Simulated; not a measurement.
# linear Tl chain: one bond drawn out

How fast does the current decay across a gap in a linear Tl chain?

Method: DFT LDA, plane waves, PAW; relaxation of a chain's period, in the first sound run; inputs show where later runs differ.

## (1) The starting structure

The cell holds 1 atom: 1 Tl. Its edges and angles: a = 7.500 Å, b = 7.500 Å, c = 2.697 Å, α = 90.0°, β = 90.0°, γ = 90.0°. Vacuum lies along a and b. The structure's axis is c.

## (2) Relaxing the period

Band widths follow the bond lengths, so the chain is relaxed first. The atoms and the third cell vector are free; the box across stays fixed as vacuum. Moments are seeded so that a magnetic state can form if it lies lower. A Fermi-Dirac smearing is set since the result may be a metal. The pressure printed is a third of the stress's trace over the whole box, vacuum included; only the stress along the axis is relaxed.

File input.yaml:

```yaml
crystal:
  lattice:
    - [7.5, 0.0, 0.0]
    - [0.0, 7.5, 0.0]
    - [0.0, 0.0, 2.697]
  atoms:
    - { symbol: Tl, position: [0.5, 0.5, 0.0], spin: 0.5 }
magnetization:
  spin_polarized: true
kpoints:
  mp_grid: { grid: [1, 1, 30] }
scf:
  occupations: { method: fermi_dirac, width: 0.05 }
hamiltonian:
  xc: lda
relax:
  cell: { fix: [a, b, alpha, beta, gamma] }
  max_steps: 60
```

Launch:

```console
> dft run input.yaml --threads 4 --pin off --max-ram 8192MiB --backend cpu --events-out ev --progress --plain --runs-dir out
```

Numbers of over 12 decimals in the logs are rounded to 6 here.

The program printed:

```text
Engine: dft, aarch64-unknown-linux-gnu
Pseudopotentials: kind: paw
Pseudopotential: Tl, paw, valence charge 13, recommended cutoff 420 eV (normal), Tl.paw
Functional definition: SPW92
  exchange = slater_x
  correlation = pw_c
Crystal: 1 atoms, lattice volume = 151.706 Å³
Basis set: ecut = 420 eV, 3017 PW (Γ)
Bands: 11, of which v1, the nominal top of the filled ones, is band 7 counted from 1 (6 counted from 0)
Symmetry: 16 space group operations
Space group: P4/mmm (ITA 123), of the structure as read, at distance tolerance 5.3e-5 Å
Magnetic group: BNS 123.339 (UNI 999), of the structure as read, at distance tolerance 5.3e-5 Å
k-points: 16 of 30
Non-local potential: Tl, projectors of the file, l = 0: 2, l = 1: 2, l = 2: 2, l = 3: 1
PAW form: soft (Blöchl's): semilocal exchange-correlation on the pseudo side does not see the compensation charge
PAW frozen core: Tl, regenerated for the run's functional, and the local potential with it (the file was generated under x = pbe(κ = 0.804, μ = 0.219515), c = pbe(β = 0.066725))
PAW one-centre angular grid: Tl, 590 points (default); XC on 64 Gauss nodes
Initial density: superposition of atomic densities (neutral atoms: chi_scale 0, normalization atom)
Starting moments: Σ|m| = 0.5 μB on 1 of 1 site
Initial wavefunctions: pseudopotential atomic-orbital guess
Functional: x = slater, c = lda
iter 1 solved again at ethr=1.20e-3 eV; its pass at ethr=3.10e-3 eV (dr2=1.55e-1 eV) is discarded
SCF iter   1: F=—  HF=-11145.138186 eV  |F-HF|=—  |Δ(HF+E_count)|=         —  Δρ=1.07e-2 (↑1.07e-2 ↓7.66e-3)  dr2=1.59e-1  dr2_m=9.43e-2  M=0.102 μB ∫|m|=0.102 μB  β_m=0.30  ethr=1.20e-3  ⟨swp⟩=1.0  Hψ=2860  notcnv=0
preconditioner: auto → LDOS  [metal: Δε(μ)=0.086 eV  Ē_g=14.061 eV  σ=0.050 eV  W_gap=0.41  n_scr=12 (ndim 8)  ℏωp=10.9 eV  f_vac=0.605  D(μ)=1.77/eV (n_scr^D=8)]
spin=Collinear: LDOS preconditioning applied to the charge; magnetization (m = ρ↑ − ρ↓) channel mixes plain (no charge-response kernel on spin).
SCF iter   2: F=—  HF=-11145.118618 eV  |F-HF|=—  |Δ(HF+E_count)|=   1.96e-2  Δρ=7.12e-3 (↑7.12e-3 ↓5.99e-3)  dr2=8.66e-2  dr2_m=4.82e-2  M=0.081 μB ∫|m|=0.081 μB  β_m=0.30  ethr=1.20e-3  ⟨swp⟩=1.0  Hψ=352  notcnv=0
SCF iter   3: F=—  HF=-11145.099050 eV  |F-HF|=—  |Δ(HF+E_count)|=   1.96e-2  Δρ=5.13e-3 (↑3.66e-3 ↓5.13e-3)  dr2=1.92e-2  dr2_m=2.47e-2  M=0.062 μB ∫|m|=0.062 μB  β_m=0.30  ethr=6.66e-4  ⟨swp⟩=2.3  Hψ=721  notcnv=0  defer=3
SCF iter   4: F=—  HF=-11145.098601 eV  |F-HF|=—  |Δ(HF+E_count)|=   4.49e-4  Δρ=3.37e-3 (↑3.37e-3 ↓2.73e-3)  dr2=2.30e-3  dr2_m=1.24e-2  M=0.052 μB ∫|m|=0.052 μB  β_m=0.30  ethr=1.47e-4  ⟨swp⟩=2.2  Hψ=791  notcnv=0  defer=8
SCF iter   5: F=—  HF=-11145.100084 eV  |F-HF|=—  |Δ(HF+E_count)|=   1.48e-3  Δρ=2.21e-3 (↑2.21e-3 ↓2.13e-3)  dr2=1.07e-3  dr2_m=6.28e-3  M=0.045 μB ∫|m|=0.045 μB  β_m=0.30  ethr=1.77e-5  ⟨swp⟩=2.1  Hψ=532  notcnv=0  defer=8
SCF iter   6: F=—  HF=-11145.101407 eV  |F-HF|=—  |Δ(HF+E_count)|=   1.32e-3  Δρ=1.52e-3 (↑1.51e-3 ↓1.52e-3)  dr2=5.34e-5  dr2_m=3.17e-3  M=0.039 μB ∫|m|=0.039 μB  β_m=0.30  ethr=8.21e-6  ⟨swp⟩=2.2  Hψ=467  notcnv=0  defer=8
SCF iter   7: F=—  HF=-11145.101928 eV  |F-HF|=—  |Δ(HF+E_count)|=   5.22e-4  Δρ=1.09e-3 (↑1.07e-3 ↓1.09e-3)  dr2=2.39e-5  dr2_m=1.61e-3  M=0.033 μB ∫|m|=0.034 μB  β_m=0.30  ethr=4.11e-7  ⟨swp⟩=1.6  Hψ=403  notcnv=0  defer=8
SCF iter   8: F=—  HF=-11145.102211 eV  |F-HF|=—  |Δ(HF+E_count)|=   2.83e-4  Δρ=7.70e-4 (↑7.65e-4 ↓7.70e-4)  dr2=6.75e-7  dr2_m=8.19e-4  M=0.029 μB ∫|m|=0.029 μB  β_m=0.30  ethr=1.84e-7  ⟨swp⟩=1.9  Hψ=396  notcnv=0  defer=8
Mixer restart at iter 8: flushing history
spin-set hold released at iteration 8 (site moments contracting): the magnetisation degrees of freedom join the quasi-Newton model from the next iteration; the mixer history was flushed
SCF iter   9: F=—  HF=-11145.102357 eV  |F-HF|=—  |Δ(HF+E_count)|=   1.46e-4  Δρ=5.51e-4 (↑5.48e-4 ↓5.51e-4)  dr2=3.73e-7  dr2_m=4.19e-4  M=0.025 μB ∫|m|=0.025 μB  β_m=0.65  ethr=5.19e-9  ⟨swp⟩=2.5  Hψ=478  notcnv=0  defer=8
SCF iter  10: F=—  HF=-11145.102573 eV  |F-HF|=—  |Δ(HF+E_count)|=   2.15e-4  Δρ=5.12e-5 (↑5.12e-5 ↓5.10e-5)  dr2=1.99e-8  dr2_m=3.63e-6  M=0.011 μB ∫|m|=0.012 μB  β_m=0.82  ethr=7.69e-10  ⟨swp⟩=3.2  Hψ=1410  notcnv=0
SCF iter  11: F=—  HF=-11145.102591 eV  |F-HF|=—  |Δ(HF+E_count)|=   1.87e-5  Δρ=3.26e-5 (↑3.18e-5 ↓3.26e-5)  dr2=4.81e-9  dr2_m=1.44e-6  M=0.007 μB ∫|m|=0.007 μB  β_m=0.91  ethr=1.53e-10  ⟨swp⟩=5.0  Hψ=1171  notcnv=0
SCF iter  12: F=—  HF=-11145.102604 eV  |F-HF|=—  |Δ(HF+E_count)|=   1.25e-5  Δρ=3.04e-6 (↑3.04e-6 ↓2.76e-6)  dr2=4.29e-8  dr2_m=1.06e-9  M=0.000 μB ∫|m|=0.000 μB  β_m=0.78  ethr=3.70e-11  ⟨swp⟩=5.2  Hψ=1286  notcnv=0
SCF iter  13: F=—  HF=-11145.102604 eV  |F-HF|=—  |Δ(HF+E_count)|=   8.87e-9  Δρ=4.61e-7 (↑4.61e-7 ↓4.42e-7)  dr2=7.80e-10  dr2_m=1.08e-10  M=0.000 μB ∫|m|=0.000 μB  β_m=0.82  ethr=3.70e-11  ⟨swp⟩=3.9  Hψ=960  notcnv=0
SCF iter  14: F=-11145.102604 eV  HF=-11145.102604 eV  |F-HF|=2.73e-11  |Δ(HF+E_count)|=  3.09e-10  Δρ=8.94e-8 (↑8.94e-8 ↓8.57e-8)  dr2=4.38e-11  dr2_m=1.72e-12  M=0.000 μB ∫|m|=0.000 μB  ethr=6.00e-12  ⟨swp⟩=2.2  Hψ=702  notcnv=0
WARN: the starting moments were not kept: the SCF closed with an absolute magnetisation of 5.0e-6 μB, where they sum to 0.5 μB in size (1 site). That is at most 0.1 of that sum. Measured as dr2_m measures the in/out step, that magnetisation stands 1.2e-12 eV from none, at or under the dr2_threshold of 1.0e-7 eV: it is no larger than a step whose dr2_m would equal this threshold. The system may hold no moment; this SC [...]
SCF 1 converged in 14 iterations: F = -11145.102604 eV  dr2 = 4.38e-11
  greatest PAW one-centre occupation: 0.964 electrons in one spin orbital (limit 2), on the Tl atom at site 0 (counted from 0), in its partial waves of l = 2
relax step   1: F+E_penalty+E_count = -11145.10260390 eV  Δ(F+E_penalty+E_count) = +0.000e0 eV  max|allowed force component| = 0.000e0 eV/Å  Δτ_max = 0.0000 Å  P = +0.778 GPa  Ω = 151.706 Å³  fix = [a, b, alpha, beta, gamma]  reactions: a +0.204, b +0.204 GPa  (14 SCF iters, dr2 threshold 1.00e-7 eV, accepted)
Crystal: 1 atoms, lattice volume = 156.791 Å³
Basis set: ecut = 420 eV, 3129 PW (Γ)
Initial density: handed on by an earlier stage of this run
Starting moments: Σ|m| = 0.5 μB on 1 of 1 site; this step starts from the density that it was given
Initial wavefunctions: those handed on with the density
iter 1 solved again at ethr=1.61e-5 eV; its pass at ethr=3.10e-3 eV (dr2=2.10e-3 eV) is discarded
[...]
SCF iter   5: F=-11145.164938 eV  HF=-11145.164938 eV  |F-HF|=6.36e-8  |Δ(HF+E_count)|=   7.03e-7  Δρ=3.78e-6 (↑3.78e-6 ↓3.59e-6)  dr2=3.52e-9  dr2_m=1.92e-8  M=-0.002 μB ∫|m|=0.002 μB  β_m=0.85  ethr=7.69e-10  ⟨swp⟩=4.3  Hψ=1136  notcnv=0
iter 6 did not close the SCF: its close was put off for a magnetic moment that had not settled (scf_convergence_deferred on its scf_iter line)
SCF iter   6: F=-11145.164938 eV  HF=-11145.164938 eV  |F-HF|=3.72e-8  |Δ(HF+E_count)|=   1.08e-7  Δρ=2.60e-6 (↑2.57e-6 ↓2.60e-6)  dr2=1.05e-10  dr2_m=9.86e-9  M=-0.001 μB ∫|m|=0.001 μB  β_m=0.92  ethr=2.71e-11  ⟨swp⟩=1.1  Hψ=1062  notcnv=0
iter 7 did not close the SCF: its close was put off for a magnetic moment that had not settled (scf_convergence_deferred on its scf_iter line)
SCF iter   7: F=-11145.164939 eV  HF=-11145.164939 eV  |F-HF|=4.76e-9  |Δ(HF+E_count)|=   1.31e-7  Δρ=9.06e-7 (↑9.06e-7 ↓8.98e-7)  dr2=2.20e-11  dr2_m=1.20e-9  M=-0.000 μB ∫|m|=0.000 μB  β_m=0.96  ethr=1.00e-12  ⟨swp⟩=1.0  Hψ=1286  notcnv=0
SCF iter   8: F=-11145.164939 eV  HF=-11145.164939 eV  |F-HF|=1.27e-11  |Δ(HF+E_count)|=   1.88e-8  Δρ=5.63e-8 (↑4.51e-8 ↓5.63e-8)  dr2=1.61e-12  dr2_m=3.51e-12  M=-0.000 μB ∫|m|=0.000 μB  ethr=1.00e-12  ⟨swp⟩=1.0  Hψ=1249  notcnv=0
the starting moments were not kept: the SCF closed with an absolute magnetisation of 1.9e-5 μB, where they sum to 0.5 μB in size (1 site). That is at most 0.1 of that sum. Measured as dr2_m measures the in/out step, that magnetisation stands 1.7e-11 eV from none, at or under the dr2_threshold of 1.0e-7 eV: it is no larger than a step whose dr2_m would equal this threshold.
SCF 3 converged in 8 iterations: F = -11145.164939 eV  dr2 = 1.61e-12
relax step   3: F+E_penalty+E_count = -11145.16493859 eV  Δ(F+E_penalty+E_count) = -2.313e-2 eV  max|allowed force component| = 0.000e0 eV/Å  Δτ_max = 0.0000 Å  P = +0.251 GPa  Ω = 161.666 Å³  energy of the carried Pulay correction = -4.704e-4 eV  fix = [a, b, alpha, beta, gamma]  reactions: a +0.170, b +0.170 GPa  (8 SCF iters, dr2 threshold 1.00e-7 eV, accepted)
[...]
relax step   4: F+E_penalty+E_count = -11145.16534062 eV  Δ(F+E_penalty+E_count) = -4.020e-4 eV  max|allowed force component| = 0.000e0 eV/Å  Δτ_max = 0.0000 Å  P = -0.001 GPa  Ω = 165.470 Å³  energy of the carried Pulay correction = -6.397e-4 eV  fix = [a, b, alpha, beta, gamma]  reactions: a +0.169, b +0.169 GPa  (8 SCF iters, dr2 threshold 1.00e-7 eV, accepted)
[...]
relax step   5: F+E_penalty+E_count = -11145.16739188 eV  Δ(F+E_penalty+E_count) = -2.051e-3 eV  max|allowed force component| = 0.000e0 eV/Å  Δτ_max = 0.0000 Å  P = +0.107 GPa  Ω = 163.745 Å³  energy of the carried Pulay correction = -5.636e-4 eV  fix = [a, b, alpha, beta, gamma]  reactions: a +0.169, b +0.169 GPa  (8 SCF iters, dr2 threshold 1.00e-7 eV, accepted)
Initial wavefunctions: pseudopotential atomic-orbital guess (no wavefunctions were taken with the density)
iter 1 solved again at ethr=1.57e-7 eV; its pass at ethr=3.10e-3 eV (dr2=2.05e-5 eV) is discarded
SCF iter   1: F=—  HF=-11145.167794 eV  |F-HF|=—  |Δ(HF+E_count)|=         —  Δρ=2.36e-5 (↑2.36e-5 ↓2.36e-5)  dr2=5.43e-7  dr2_m=4.34e-13  M=0.000 μB ∫|m|=0.000 μB  β_m=0.30  ethr=1.57e-7  ⟨swp⟩=3.4  Hψ=3262  notcnv=0
preconditioner: auto → none  [insulator: Δε(μ)=0.126 eV  Ē_g=13.553 eV  σ=0.050 eV  W_gap=0.56  n_scr=12 (ndim 8)  ℏωp=10.5 eV  f_vac=0.639  D(μ)=2.22/eV (n_scr^D=8)  ε∞_Penn≈1.6]
SCF iter   2: F=—  HF=-11145.167803 eV  |F-HF|=—  |Δ(HF+E_count)|=   8.62e-6  Δρ=1.60e-5 (↑1.60e-5 ↓1.59e-5)  dr2=1.95e-7  dr2_m=2.96e-13  M=0.000 μB ∫|m|=0.000 μB  β_m=0.50  ethr=4.18e-9  ⟨swp⟩=2.2  Hψ=551  notcnv=0
SCF iter   3: F=—  HF=-11145.167808 eV  |F-HF|=—  |Δ(HF+E_count)|=   4.97e-6  Δρ=3.93e-6 (↑3.93e-6 ↓3.93e-6)  dr2=9.90e-9  dr2_m=1.51e-13  M=0.000 μB ∫|m|=0.000 μB  β_m=0.58  ethr=1.50e-9  ⟨swp⟩=2.0  Hψ=566  notcnv=0
SCF iter   4: F=—  HF=-11145.167808 eV  |F-HF|=—  |Δ(HF+E_count)|=   3.44e-7  Δρ=2.96e-7 (↑2.96e-7 ↓2.96e-7)  dr2=1.54e-10  dr2_m=9.58e-14  M=0.000 μB ∫|m|=0.000 μB  β_m=0.70  ethr=7.62e-11  ⟨swp⟩=2.0  Hψ=550  notcnv=0
SCF iter   5: F=-11145.167808 eV  HF=-11145.167808 eV  |F-HF|=1.82e-12  |Δ(HF+E_count)|=   1.15e-9  Δρ=1.72e-8 (↑1.68e-8 ↓1.72e-8)  dr2=7.26e-13  dr2_m=5.81e-14  M=0.000 μB ∫|m|=0.000 μB  ethr=1.00e-12  ⟨swp⟩=4.0  Hψ=1602  notcnv=0
the starting moments were not kept: the SCF closed with an absolute magnetisation of 3.8e-6 μB, where they sum to 0.5 μB in size (1 site). That is at most 0.1 of that sum. Measured as dr2_m measures the in/out step, that magnetisation stands 6.6e-13 eV from none, at or under the dr2_threshold of 1.0e-11 eV: it is no larger than a step whose dr2_m would equal this threshold.
SCF 6 converged in 5 iterations: F = -11145.167808 eV  dr2 = 7.26e-13
relax step   6: F+E_penalty+E_count = -11145.16780810 eV  Δ(F+E_penalty+E_count) = -4.162e-4 eV  max|allowed force component| = 0.000e0 eV/Å  Δτ_max = 0.0000 Å  P = +0.105 GPa  Ω = 163.745 Å³  fix = [a, b, alpha, beta, gamma]  reactions: a +0.168, b +0.168 GPa  stress off target by 2.04e-2 GPa on what of the cell is left free  SCF on the basis re-selected at this cell (its energy is not comparable with the rows above)  (5 SCF iters)
basis re-selected at this cell: Δ(F+E_penalty+E_count) = -4.162e-4 eV, ΔP = -0.002 GPa vs the last step (what re-selecting the basis moved, of the pressure what is left beyond the Pulay correction that the steps carried, after the strain that the cell walked since its last selection, with what the two solves' SCF thresholds leave and, on support functions, any second-order correction that the steps lacked; it is no measure of the basis error at this ecutwfc). This SCF's stress stands 2.04e-2 GPa from its target on what of the cell is left free (relax.cell.stress_tol is 5.00e-2 GPa) and its largest allowed force component is 0.00e0 eV/Å (relax.f_tol is 1.00e-2 eV/Å): [rest of the remark cut]
SCF converged after 5 iterations
Magnetization: 0.0000 μB (6.5000 up, 6.5000 down)
Absolute magnetization: 0.0000 μB (∫|ρ↑−ρ↓|, with the PAW one-centre terms)
Spin contamination: 0.0000 ħ² per cell (⟨S²⟩ above its minimum at these occupations)
Per-site moments (μB) at R_I (Å): [(7.129331799079283e-7, 1.200797)]
Free energy (F): -11145.167808 eV
Harris-Foulkes:  -11145.167808 eV  (|F-HF|=1.82e-12)
Internal energy: -11145.149323 eV  (E = F + TS)
E sigma→0 (E₀):  -11145.158565 eV
Entropy (-TS):   -0.018485 eV (-18.485 meV/atom)
Fermi energy:    -1.043535 eV
--- Per-component energies (eV) ---
  E_band       = -144.725642
  E_kinetic    = 332.601612
  E_local      = -2221.867901  (includes V_loc(G=0)·N_el)
  E_nonlocal   = 321.473892
  E_hartree    = 919.232112
  E_xc         = -227.509519
  E_vxc        = -141.194964  (∫ρ·V_xc dr)
  E_paw        = -9867.615496  (= ΣΔE_a)
  E_vpaw       = -274.202548  (= ΣTr[D̂ρ^β])
  E_aug_tail   = 0.000032  (compensation charges beyond the density's cutoff)
  E_ewald      = -401.322494
  E_core_change = -0.141561  (= ΣΔE_core)
  E_smearing   = -0.018485  (= −TS)
  E_closure    = -0.000000  (closes the sum)
  Σ components = -11145.167808   (vs F -11145.167808, Δ=0.00e0)
--- Forces (eV/Å), atoms counted from 1 ---
  atom   1  Tl    -0.00000000     0.00000000     0.00000000
  max |Σ_I F_I| component: 6.31e-30 eV/Å
--- Stress (GPa, compression-positive) ---
        0.167877      -0.000000       0.000000
       -0.000000       0.167877       0.000000
        0.000000       0.000000      -0.020350
  P = ⅓ Tr σ = 0.1051 GPa (1.051 kbar)
--- Relaxed structure (5 steps of the walk, 5 accepted, 1 SCFs on fresh bases) ---
  F+E_penalty+E_count = -11145.16780810 eV   max|allowed force component| = 0.000e0 eV/Å   (the final SCF, on the basis selected at the relaxed cell)
  cell:  # Å, volume = 163.7450 Å³
    - [7.5, 0, 0]
    - [0, 7.5, 0]
    - [0, 0, 2.911022]
  atoms:
    - { symbol: Tl, position: [0.5, 0.5, 0] }
```

Elapsed: 7.2 s, on 4 threads of Arm Neoverse V1, shared host; peak memory 0.42 GiB; 23 s of CPU time.

Relaxation path:

| step | energy less that of the first step (eV) | largest force component (eV/Å) | pressure (GPa) | volume (Å³) |
| --- | --- | --- | --- | --- |
| 1 | 0.0000 | 0.0000 | 0.78 | 151.71 |
| 2 | -0.0392 | 0.0000 | 0.44 | 156.79 |
| 3 | -0.0623 | 0.0000 | 0.25 | 161.67 |
| 4 | -0.0627 | 0.0000 | 0.00 | 165.47 |
| 5 | -0.0648 | 0.0000 | 0.11 | 163.74 |
| 6* | -0.0652 | 0.0000 | 0.11 | 163.74 |

Relaxation steps marked * repeat the geometry before them on a plane-wave basis chosen anew for their cell, so energy and pressure can jump there.

| cell as run | before | after | change |
| --- | --- | --- | --- |
| c (Å) | 2.697 | 2.911 | +7.9 % |

The relaxed structure:

```cif
data_structure
_symmetry_space_group_name_H-M 'P 1'
_symmetry_Int_Tables_number 1
_cell_length_a 7.5000
_cell_length_b 7.5000
_cell_length_c 2.9110
_cell_angle_alpha 90.000
_cell_angle_beta 90.000
_cell_angle_gamma 90.000
_cell_volume 163.75
loop_
_atom_site_label
_atom_site_type_symbol
_atom_site_fract_x
_atom_site_fract_y
_atom_site_fract_z
_atom_site_occupancy
Tl1 Tl 0.50000 0.50000 0.00000 1
```

This step gave:

- energy at zero smearing: -11145.1586 eV
- cell length along the wire: 2.911 Å

The cell's length comes to 2.911 Å with no moment.

[end of part 1 of 4]

[Logs are printed without paths, hosts, clocks, repeated set-up lines and the standing remarks that a program may print on its own settings, such as how far it seeks lower states.]

[Hosts, paths, dates, database ids (printed as entryN), source tags and the programs' standing remarks are cut or masked in the printed files.]
